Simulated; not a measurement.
# The potential step between two gates: graphene 4 layers, ABC

Two oppositely charged gates put a neutral stack in a displacement field D. The voltage between them is D/ε₀ times an electrical distance, shorter than the real one because the stack screens.

Set-up. Plane waves with PAW datasets (the program's set soft_2), PBE-D3(BJ); isolated slab, charged sheets 5 Å from the outer atoms behind model barriers, atoms held. Voltages count from the uncharged case.

| run | D/ε₀ (V/nm) | step in an electron's potential, upper less lower gate (eV) |
| --- | --- | --- |
| run 1 | −3.619 | −3.453 |
| run 2 | −1.810 | −1.712 |
| run 3 | 0.000 | 0.000 |
| run 4 | 1.810 | 1.712 |
| run 5 | 3.619 | 3.453 |
| run 6 | 5.428 | ? |

Q: Estimate the withheld value from the rows shown.

A least-squares line through the 5 rows shown has slope 0.9525 and intercept 0.0000; no row lies more than 0.012 eV off it. The size of the slope, 0.952 nm, is the electrical distance; the sheets are 2.015 nm apart, and screening reaches beyond the outer atoms. At 5.428 it gives 0.9525 × 5.428 + 0.0000 = 5.170 eV, beyond the rows fitted. Rounding and scatter of the rows alone allow about ±0.018 eV there.

The run itself gives 5.082 eV: a miss of −0.088 eV, or 1.7 % of the value. Screening changes with the field.

**Limits.** The gates are model sheets, not atoms.

Wall times in the study that this comes from, which may hold more runs than are used here (PBE-D3(BJ), C, 8 atoms, cutoff 420 eV), all on 4 threads of Arm Neoverse V2, shared host:

| run | k-mesh | runs | wall time |
| --- | --- | --- | --- |
| cell relaxation | 18×18×1 | 1 | 23 s |
| SCF, bands and DOS | 66×66×1 | 3 | 1.7 to 2.1 min each |
| SCF and bands | 66×66×1 | 3 | 2 to 2.1 min each |
